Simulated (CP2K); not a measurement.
The N K edge of maleimide was computed by TDDFT (CP2K XAS_TDP, aug-cc-pVDZ, TDA) at these levels: BHandHLYP, PBEh(45%) and PBEh(45%) + GW2X. The first three lines of N3 (bonded to 2 C and H) with a strength over 0.0015, energy in eV and strength:

```
run           first          second           third
  1  404.17 (0.029)  404.50 (0.015)  405.77 (0.006)
  2  399.23 (0.029)  399.56 (0.015)  400.83 (0.006)
  3  401.63 (0.031)  401.67 (0.018)  403.13 (0.006)
```

**Question.** Which run is which?

Run 1: PBEh(45%) + GW2X (45 % exact exchange). Run 2: PBEh(45%) (45 % exact exchange). Run 3: BHandHLYP (50 % exact exchange). Self-interaction lifts the core level, so the uncorrected lines rise with the share of exact exchange. The GW2X run keeps the spacings of its parent: 0.33 eV between the first two lines in run 1, 0.33 eV in run 2. Its shift is +4.94 eV, since the Kohn–Sham level at this share of exchange lies that far above the quasiparticle level.

Measured cost of the runs behind these results (CP2K, core-level spectrum, C4H3NO2, 10 atoms, basis aug-cc-pVDZ), all on 2 threads of Arm Neoverse V2, shared host:

| level | runs | wall time |
| --- | --- | --- |
| PBEh(45%), all-electron | 2 | 22 to 62 s each |
| BHandHLYP, all-electron | 1 | 61 s |

[Banner, clock and machine lines of the logs are left out without a mark of their own.]

[Logs are printed without paths, hosts, clocks, repeated set-up lines and the standing remarks that a program may print on its own settings, such as how far it seeks lower states.]

[Hosts, paths, dates, database ids (printed as entryN), source tags and the programs' standing remarks are cut or masked in the printed files.]
